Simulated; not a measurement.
# Bi2Te3 (quintuple layer): G0W0 under other settings

Aim: change settings of a G0W0 run on Bi2Te3 (quintuple layer) and see what moves.

Method: G0W0 on PBE, plane waves, PAW; PAW set soft_1.

In doubt: GW ran without a cut-off Coulomb interaction for the vacuum (step 4), so the values of those runs are not to be relied on.

## 1. Set-up

The cell holds 5 atoms: 3 Te and 2 Bi. Cell: a = 4.426 Å, b = 4.426 Å, c = 38.300 Å, α = 90.0°, β = 90.0°, γ = 120.0°. Vacuum lies along c.

The structure was relaxed with PBE. The runs that relaxed it are not among those shown. Spin-orbit coupling is left out unless a step names it. The Coulomb interaction is cut off across the vacuum.

## 2. The base run: 3×3×1 mesh, 359 empty bands, screening to 39 eV, PAW set soft_1 files

Now the one-shot GW correction: screening in the RPA, then the self-energy of the levels asked for. This step takes PAW set soft_1 files.

The input, input.yaml:

```yaml
crystal:
  lattice:
    - [4.4255494105, 0.0, 0.0]
    - [-2.2127747053, 3.8326382152, 0.0]
    - [0.0, 0.0, 38.3]
  atoms:
    - { symbol: Te, position: [0.0, 0.0, 0.5] }
    - { symbol: Bi, position: [0.3333333333, 0.6666666667, 0.5538264211] }
    - { symbol: Bi, position: [0.6666666667, 0.3333333333, 0.4461735789] }
    - { symbol: Te, position: [0.6666666667, 0.3333333333, 0.5988334388] }
    - { symbol: Te, position: [0.3333333333, 0.6666666667, 0.4011665612] }
  periodic: [true, true, false]
kpoints:
  mp_grid: { grid: [3, 3, 1] }
hamiltonian:
  xc: pbe
  pseudopotentials: { kind: paw, paw: { folder: soft_1 } }
scf:
  occupations: { method: fixed }
gw:
  n_empty_bands: 359
  ecut_chi: 39.0
  qp_bands: [v2, c2]
  qp_kpoints: band_edges
  screening: { model: contour_deformation }
```

Command:

```sh
$ dft run input.yaml --threads 4 --pin off --max-ram 17510MiB --backend cpu --events-out ev --progress --plain --runs-dir out
```

Numbers of over 12 decimals in the logs are rounded to 6 here.

The program printed:

```text
Engine: dft, aarch64-unknown-linux-gnu
Pseudopotentials: kind: paw
Pseudopotential: Te, paw, valence charge 16, recommended cutoff 420 eV (normal), soft_1/Te.paw
Pseudopotential: Bi, paw, valence charge 15, recommended cutoff 420 eV (normal), soft_1/Bi.paw
Functional definition: PBE
  parameter kappa = 0.804
  parameter beta = 0.066725
  exchange = pbe_x(kappa = kappa, mu = beta*pi^2/3)
  correlation = pbe_c(beta = beta)
Crystal: 5 atoms, lattice volume = 649.627 Å³
Basis set: ecut = 420 eV, 12783 PW (Γ)
Bands: 47, of which v1, the nominal top of the filled ones, is band 39 counted from 1 (38 counted from 0)
Symmetry: 12 space group operations
Space group: P-3m1 (ITA 164), of the structure as read, at distance tolerance 8.7e-5 Å
k-points: 3 of 9
Non-local potential: Te, projectors of the file, l = 0: 2, l = 1: 2, l = 2: 2, l = 3: 1
Non-local potential: Bi, projectors of the file, l = 0: 2, l = 1: 2, l = 2: 2, l = 3: 1
PAW form: soft (Blöchl's): semilocal exchange-correlation on the pseudo side does not see the compensation charge
PAW one-centre angular grid: Te, 590 points (default); XC on 64 Gauss nodes
PAW one-centre angular grid: Bi, 590 points (default); XC on 64 Gauss nodes
Initial density: superposition of atomic densities (neutral atoms: chi_scale 0, normalization atom)
Initial wavefunctions: pseudopotential atomic-orbital guess
Functional: x = pbe(κ = 0.804, μ = 0.219515), c = pbe(β = 0.066725)
iter 1 solved again at ethr=2.22e-3 eV; its pass at ethr=3.10e-3 eV (dr2=1.73e0 eV) is discarded
SCF iter   1: F=—  HF=-45740.134802 eV  |F-HF|=—  |Δ(HF+E_count)|=         —  Δρ=1.02e-2  dr2=1.73e0  ethr=2.22e-3  ⟨swp⟩=2.0  Hψ=717  notcnv=0  defer=16
preconditioner: auto → Resta (q_TF=auto, 1.916 Å⁻¹)  ε∞=1.8  [insulator: Δε(μ)=1.572 eV  Ē_g=8.548 eV  n_scr=100 (ndim 8)  ℏωp=7.7 eV  f_vac=0.702  ε∞_Penn≈1.8  vacuum switching on, ρ_ref=5.3e-3 e/Å³]
SCF iter   2: F=—  HF=-45739.936626 eV  |F-HF|=—  |Δ(HF+E_count)|=   1.98e-1  Δρ=5.46e-3  dr2=1.61e0  ethr=2.22e-3  ⟨swp⟩=3.7  Hψ=209  notcnv=0  defer=15
SCF iter   3: F=—  HF=-45739.861110 eV  |F-HF|=—  |Δ(HF+E_count)|=   7.55e-2  Δρ=4.23e-3  dr2=7.52e-1  ethr=2.06e-3  ⟨swp⟩=4.0  Hψ=227  notcnv=0  defer=16
SCF iter   4: F=—  HF=-45739.797528 eV  |F-HF|=—  |Δ(HF+E_count)|=   6.36e-2  Δρ=2.32e-3  dr2=1.29e-1  ethr=9.65e-4  ⟨swp⟩=2.0  Hψ=178  notcnv=0  defer=16
SCF iter   5: F=—  HF=-45739.787650 eV  |F-HF|=—  |Δ(HF+E_count)|=   9.88e-3  Δρ=5.87e-4  dr2=5.52e-3  ethr=1.65e-4  ⟨swp⟩=3.0  Hψ=189  notcnv=0  defer=17
SCF iter   6: F=—  HF=-45739.787712 eV  |F-HF|=—  |Δ(HF+E_count)|=   6.20e-5  Δρ=1.20e-4  dr2=1.03e-4  ethr=7.08e-6  ⟨swp⟩=3.0  Hψ=220  notcnv=0  defer=16
SCF iter   7: F=—  HF=-45739.787784 eV  |F-HF|=—  |Δ(HF+E_count)|=   7.21e-5  Δρ=3.93e-5  dr2=5.90e-6  ethr=1.32e-7  ⟨swp⟩=3.7  Hψ=330  notcnv=0  defer=16
SCF iter   8: F=—  HF=-45739.787786 eV  |F-HF|=—  |Δ(HF+E_count)|=   2.07e-6  Δρ=2.05e-5  dr2=4.08e-6  ethr=7.56e-9  ⟨swp⟩=3.0  Hψ=264  notcnv=0  defer=16
SCF iter   9: F=—  HF=-45739.787785 eV  |F-HF|=—  |Δ(HF+E_count)|=   1.01e-6  Δρ=6.44e-6  dr2=4.61e-7  ethr=5.23e-9  ⟨swp⟩=2.0  Hψ=222  notcnv=0  defer=16
SCF iter  10: F=-45739.787785 eV  HF=-45739.787785 eV  |F-HF|=1.07e-8  |Δ(HF+E_count)|=   5.34e-8  Δρ=1.41e-6  dr2=1.53e-8  ethr=1.28e-10  ⟨swp⟩=25.3  Hψ=900  notcnv=0
SCF 1 converged in 10 iterations: F = -45739.787785 eV  dr2 = 1.53e-8
[...]
NSCF: frozen V_eff on 3 k-points
G₀W₀ screening: q 1/3
[... further progress lines ...]
NSCF: frozen V_eff on 1 k-points
SCF converged after 10 iterations
Free energy (F): -45739.787785 eV
Harris-Foulkes:  -45739.787785 eV  (|F-HF|=1.07e-8)
Internal energy: -45739.787785 eV  (E = F + TS)
E sigma→0 (E₀):  -45739.787785 eV
Fermi energy:    -5.716368 eV
--- Per-component energies (eV) ---
  E_band       = -2085.628010
  E_kinetic    = 1017.790062
  E_local      = -214406.466887  (includes V_loc(G=0)·N_el)
  E_nonlocal   = 1014.661470
  E_hartree    = 106313.662126
  E_xc         = -669.689056
  E_vxc        = -566.155753  (∫ρ·V_xc dr)
  E_paw        = -35337.258434  (= ΣΔE_a)
  E_vpaw       = -1772.773019  (= ΣTr[D̂ρ^β])
  E_aug_tail   = 0.000673  (compensation charges beyond the density's cutoff)
  E_ewald      = 96327.512260
  E_smearing   = -0.000000  (= −TS)
  E_closure    = 0.000000  (closes the sum)
  Σ components = -45739.787785   (vs F -45739.787785, Δ=0.00e0)
--- Band table (eV) ---
  k-point 0: bands = [... 35 lower, -6.1852, -5.9114, -5.7164, -5.7164, -4.4762, -3.8426, -3.8426, -3.1092, ... 4 higher]
  k-point 1: bands = [... 35 lower, -6.9341, -6.2848, -5.8479, -5.8132, -3.8729, -3.1976, -3.0267, -2.2652, ... 4 higher]
  k-point 2: bands = [... 35 lower, -7.5923, -6.4775, -5.8143, -5.8143, -3.4420, -2.8573, -2.8573, -1.5942, ... 4 higher]
--- G₀W₀: contour deformation, 6 samples at zero and on the imaginary axis and 1 off it, 9 q-points, 359 empty bands' worth ---
  eigenvalues of the whole cell's RPA ε∞ on this k-mesh (on a slab, of 1 + 4πα/V) = 1.2528, 9.6385, 9.6385; static W/v taken at q = 0 is 0.257173
  gw.qp_kpoints: band_edges: 3 of 3 stored k-points solved, in 1 pass; an edge of the gap read off the rows below is read off those points alone
    ik  band        ε_KS         Σx   Σc(E_QP)       V_xc       Z   E_QP_lin       E_QP  E_QP is
     0    38     -5.7164   -15.3499     1.7278   -13.7098  0.6973    -5.6291    -5.6287  root
     0    39     -5.7164   -15.3499     1.7278   -13.7098  0.6973    -5.6291    -5.6287  root
     0    40     -4.4762    -9.2864    -3.0284   -12.5810  0.7225    -4.2070    -4.2099  root
     0    41     -3.8426   -10.0177    -2.7286   -13.0357  0.7116    -3.5497    -3.5533  root
     1    38     -5.8479   -14.2994     1.2736   -13.1835  0.6992    -5.6912    -5.6902  root
     1    39     -5.8132   -15.2009     1.7294   -13.5791  0.6959    -5.7060    -5.7055  root
     1    40     -3.8729    -9.4751    -2.8630   -12.5450  0.7169    -3.6642    -3.6659  root
     1    41     -3.1976   -10.2459    -2.8529   -13.4107  0.7063    -2.8811    -2.8857  root
     2    38     -5.8143   -14.6995     1.4738   -13.3889  0.6976    -5.6522    -5.6511  root
     2    39     -5.8143   -14.6995     1.4738   -13.3889  0.6976    -5.6522    -5.6511  root
     2    40     -3.4420    -9.2323    -2.9115   -12.3483  0.7135    -3.2358    -3.2376  root
     2    41     -2.8573   -10.1096    -2.9806   -13.3819  0.7025    -2.5617    -2.5657  root
```

Run time: 49 s. Hardware: 4 threads of Arm Neoverse V1, shared host; peak memory 2.6 GiB.

In the SCF lines HF is the Harris–Foulkes energy and dr2 the Hartree energy of the density residual, in eV; the loop may stop once dr2 is under the threshold and the program's other checks hold. Hψ counts applications of the Hamiltonian.

Numbers from this step:

```
bands summed                                 : 398
plane waves in the screening matrix          : 339
q-points in the mesh                         : 9
G0W0 gap on the mesh                         : 1.419 eV
k of the valence top                         : 0, 0, 0
k of the conduction bottom                   : 0, 0, 0
starting gap on the mesh                     : 1.240 eV
Z at the valence top                         : 0.6973
Z at the conduction bottom                   : 0.7225
least direct G0W0 gap on the computed points : 1.419 eV
```

The gap on the mesh goes from 1.24 eV to 1.42 eV, a correction of +0.18 eV. Between the two edge states, bare exchange in place of the xc potential would open the gap by 4.93 eV, and correlation takes back 4.76 eV.

## 3. Variant: taller cell

The cell differs from the one that the last finished run ended in (c 38.300 → 50.300 Å).

The input, input.yaml:

```yaml
crystal:
  lattice:
    - [4.4255494105, 0.0, 0.0]
    - [-2.2127747053, 3.8326382152, 0.0]
    - [0.0, 0.0, 50.3]
  atoms:
    - { symbol: Te, position: [0.0, 0.0, 0.5] }
    - { symbol: Bi, position: [0.3333333333, 0.6666666667, 0.5409851278] }
    - { symbol: Bi, position: [0.6666666667, 0.3333333333, 0.4590148722] }
    - { symbol: Te, position: [0.6666666667, 0.3333333333, 0.5752548848] }
    - { symbol: Te, position: [0.3333333333, 0.6666666667, 0.4247451152] }
  periodic: [true, true, false]
kpoints:
  mp_grid: { grid: [3, 3, 1] }
hamiltonian:
  xc: pbe
  pseudopotentials: { kind: paw, paw: { folder: soft_1 } }
scf:
  occupations: { method: fixed }
gw:
  n_empty_bands: 471
  ecut_chi: 39.0
  qp_bands: [v2, c2]
  qp_kpoints: band_edges
  screening: { model: contour_deformation }
```

The program printed:

```text
[...]
Crystal: 5 atoms, lattice volume = 853.165 Å³
Basis set: ecut = 420 eV, 16795 PW (Γ)
Bands: 47, of which v1, the nominal top of the filled ones, is band 39 counted from 1 (38 counted from 0)
[... 1 set-up line as in the run before ...]
[...]
k-points: 3 of 9
[...]
SCF iter  10: F=-45739.787764 eV  HF=-45739.787764 eV  |F-HF|=1.34e-8  |Δ(HF+E_count)|=   9.46e-8  Δρ=1.08e-6  dr2=1.69e-8  ethr=1.28e-10  ⟨swp⟩=29.7  Hψ=951  notcnv=0
SCF 1 converged in 10 iterations: F = -45739.787764 eV  dr2 = 1.69e-8
[...]
NSCF: frozen V_eff on 3 k-points
G₀W₀ screening: q 1/3
[... further progress lines ...]
[...]
SCF converged after 10 iterations
Free energy (F): -45739.787764 eV
[...]
Internal energy: -45739.787764 eV  (E = F + TS)
E sigma→0 (E₀):  -45739.787764 eV
Fermi energy:    -5.716377 eV
[...]
--- Band table (eV) ---
  k-point 0: bands = [... 35 lower, -6.1852, -5.9114, -5.7164, -5.7164, -4.4762, -3.8426, -3.8426, -3.1092, ... 4 higher]
  k-point 1: bands = [... 35 lower, -6.9341, -6.2848, -5.8479, -5.8132, -3.8729, -3.1976, -3.0267, -2.2652, ... 4 higher]
  k-point 2: bands = [... 35 lower, -7.5924, -6.4775, -5.8143, -5.8143, -3.4421, -2.8574, -2.8574, -1.5942, ... 4 higher]
[...]
bands read: the sum over 510 bands ends inside a degenerate multiplet in 1 slot, whose members it reads at an even weight; the widest, k=0: bands 510 to 511 (counted from 1) at 1/2 each
[...]
0    38     -5.7164   -15.3499     1.7284   -13.7098  0.6975    -5.6285    -5.6281  root
     0    39     -5.7164   -15.3499     1.7284   -13.7098  0.6975    -5.6285    -5.6281  root
     0    40     -4.4762    -9.2864    -3.0304   -12.5810  0.7226    -4.2091    -4.2119  root
     0    41     -3.8426   -10.0177    -2.7297   -13.0357  0.7117    -3.5508    -3.5544  root
     1    38     -5.8479   -14.2994     1.2734   -13.1835  0.6993    -5.6914    -5.6903  root
     1    39     -5.8132   -15.2009     1.7297   -13.5791  0.6960    -5.7058    -5.7053  root
     1    40     -3.8729    -9.4751    -2.8646   -12.5450  0.7170    -3.6657    -3.6675  root
     1    41     -3.1976   -10.2459    -2.8540   -13.4107  0.7065    -2.8823    -2.8869  root
     2    38     -5.8143   -14.6995     1.4742   -13.3889  0.6977    -5.6518    -5.6507  root
     2    39     -5.8143   -14.6995     1.4742   -13.3889  0.6977    -5.6518    -5.6507  root
     2    40     -3.4421    -9.2323    -2.9135   -12.3483  0.7136    -3.2378    -3.2396  root
     2    41     -2.8574   -10.1096    -2.9813   -13.3819  0.7026    -2.5625    -2.5664  root
```

Run time: 1.7 min. Hardware: 4 threads; peak memory 4.1 GiB.

The G0W0 gap on the mesh is 1.416 eV.

Against the base:

| setting | base | variant |
| --- | --- | --- |
| empty bands | 359 | 471 |
| cell height (Å) | 38.3 | 50.3 |

| quantity | variant | base |
| --- | --- | --- |
| starting gap on the mesh | 1.240 | 1.240 |
| G0W0 gap on the mesh | 1.416 | 1.419 |
| least direct G0W0 gap on the computed points | 1.416 | 1.419 |
| Z at the valence top | 0.697 | 0.697 |
| Z at the conduction bottom | 0.723 | 0.722 |

## 4. Variant: repeated sheets, Coulomb interaction not cut

The cell differs from the one that the last finished run ended in (c 50.300 → 19.500 Å).

The input, input.yaml:

```yaml
crystal:
  lattice:
    - [4.4255494105, 0.0, 0.0]
    - [-2.2127747053, 3.8326382152, 0.0]
    - [0.0, 0.0, 19.5]
  atoms:
    - { symbol: Te, position: [0.0, 0.0, 0.5] }
    - { symbol: Bi, position: [0.3333333333, 0.6666666667, 0.6057206116] }
    - { symbol: Bi, position: [0.6666666667, 0.3333333333, 0.3942793884] }
    - { symbol: Te, position: [0.6666666667, 0.3333333333, 0.6941190105] }
    - { symbol: Te, position: [0.3333333333, 0.6666666667, 0.3058809895] }
  periodic: [true, true, true]
kpoints:
  mp_grid: { grid: [3, 3, 1] }
hamiltonian:
  xc: pbe
  pseudopotentials: { kind: paw, paw: { folder: soft_1 } }
scf:
  occupations: { method: fixed }
gw:
  n_empty_bands: 182
  ecut_chi: 39.0
  qp_bands: [v2, c2]
  qp_kpoints: band_edges
  screening: { model: contour_deformation }
```

The program printed:

```text
[...]
Crystal: 5 atoms, lattice volume = 330.750 Å³
Basis set: ecut = 420 eV, 6515 PW (Γ)
Bands: 47, of which v1, the nominal top of the filled ones, is band 39 counted from 1 (38 counted from 0)
[... 1 set-up line as in the run before ...]
[...]
k-points: 3 of 9
[...]
SCF iter   9: F=-45739.787784 eV  HF=-45739.787784 eV  |F-HF|=7.35e-10  |Δ(HF+E_count)|=   1.30e-7  Δρ=1.28e-6  dr2=5.91e-9  ethr=1.28e-10  ⟨swp⟩=3.3  Hψ=296  notcnv=0
SCF 1 converged in 9 iterations: F = -45739.787784 eV  dr2 = 5.91e-9
[...]
G₀W₀ screening: q 1/3
[... further progress lines ...]
[...]
SCF converged after 9 iterations
Free energy (F): -45739.787784 eV
[...]
Internal energy: -45739.787784 eV  (E = F + TS)
E sigma→0 (E₀):  -45739.787784 eV
Fermi energy:    1.497355 eV
[...]
--- Band table (eV) ---
  k-point 0: bands = [... 35 lower, 1.0285, 1.3024, 1.4974, 1.4974, 2.7375, 3.3711, 3.3711, 4.1046, ... 4 higher]
  k-point 1: bands = [... 35 lower, 0.2796, 0.9289, 1.3658, 1.4006, 3.3409, 4.0161, 4.1871, 4.9484, ... 4 higher]
  k-point 2: bands = [... 35 lower, -0.3786, 0.7362, 1.3995, 1.3995, 3.7716, 4.3564, 4.3564, 5.6195, ... 4 higher]
[...]
0    38      1.4974   -15.4981     1.8756   -13.7097  0.7075     1.5843     1.5845  root
     0    39      1.4974   -15.4981     1.8756   -13.7097  0.7075     1.5843     1.5845  root
     0    40      2.7375    -9.1434    -3.0572   -12.5807  0.7336     3.1227     3.1176  root
     0    41      3.3711    -9.8795    -2.7587   -13.0357  0.7223     3.7744     3.7686  root
     1    38      1.3658   -14.5345     1.4593   -13.1835  0.7094     1.4737     1.4741  root
     1    39      1.4006   -15.3891     1.8941   -13.5791  0.7060     1.4844     1.4846  root
     1    40      3.3409    -9.2547    -2.9280   -12.5452  0.7277     3.7083     3.7034  root
     1    41      4.0161   -10.0645    -2.9012   -13.4107  0.7169     4.4696     4.4611  root
     2    38      1.3995   -14.9534     1.6652   -13.3889  0.7077     1.4998     1.5002  root
     2    39      1.3995   -14.9534     1.6652   -13.3889  0.7077     1.4998     1.5002  root
     2    40      3.7716    -9.0004    -2.9823   -12.3481  0.7242     4.1422     4.1371  root
     2    41      4.3564    -9.8711    -3.0557   -13.3822  0.7129     4.8207     4.8118  root
```

Elapsed: 12 s, on 4 threads; peak memory 0.95 GiB.

Against the base:

| setting | base | variant |
| --- | --- | --- |
| empty bands | 359 | 182 |
| cell height (Å) | 38.3 | 19.5 |
| Coulomb cut-off | across the vacuum | none |

| quantity | variant | base |
| --- | --- | --- |
| starting gap on the mesh | 1.240 | 1.240 |
| G0W0 gap on the mesh | 1.533 | 1.419 |
| least direct G0W0 gap on the computed points | 1.533 | 1.419 |
| Z at the valence top | 0.708 | 0.697 |
| Z at the conduction bottom | 0.734 | 0.722 |

## 5. Outcome

```yaml
base: 1.42 eV, 49 s
taller_cell: 1.42 eV, 1.7 min
repeated_sheets_coulomb_interaction_not_cut: 1.53 eV, 12 s
```

Taller cell: the gap moves by −0.003 eV and the time by a factor of 2.1. The variant differs from the base in empty bands and cell height together, so the change can't be laid to one of them. Repeated sheets, Coulomb interaction not cut: the gap moves by +0.11 eV and the time by a factor of 0.25; such settings are too crude to quote. The variant differs from the base in empty bands, cell height and Coulomb cut-off together, so the change can't be laid to one of them. All runs here use a coarse mesh and modest cutoffs; they test settings and are not final values. Mesh or cutoff lie under what a gap needs, so these runs test behaviour and cost; their gaps are not to be quoted. Where an edge is built on 6p states of lead, bismuth or thallium, scalar-relativistic gaps usually stand too wide, by a few tenths to over one eV. The mesh in the plane is coarse for a sheet; gap and any exciton binding can still move on denser ones. The many-body steps are scalar-relativistic: spin-orbit coupling is not in them.

[Paths, hosts, dates, memory and timing lines, banners, echoed tables and standing remarks are left out of the program output.]

[Logs are printed without paths, hosts, clocks, repeated set-up lines and the standing remarks that a program may print on its own settings, such as how far it seeks lower states.]

[Runs of the session that timed out or met a known fault of the program may be left out.]

[Cells called generated may have been cut or substituted from an entry of the Crystallography Open Database or the Materials Project.]

[Hosts, paths, dates, database ids (printed as entryN), source tags and the programs' standing remarks are cut or masked in the printed files.]
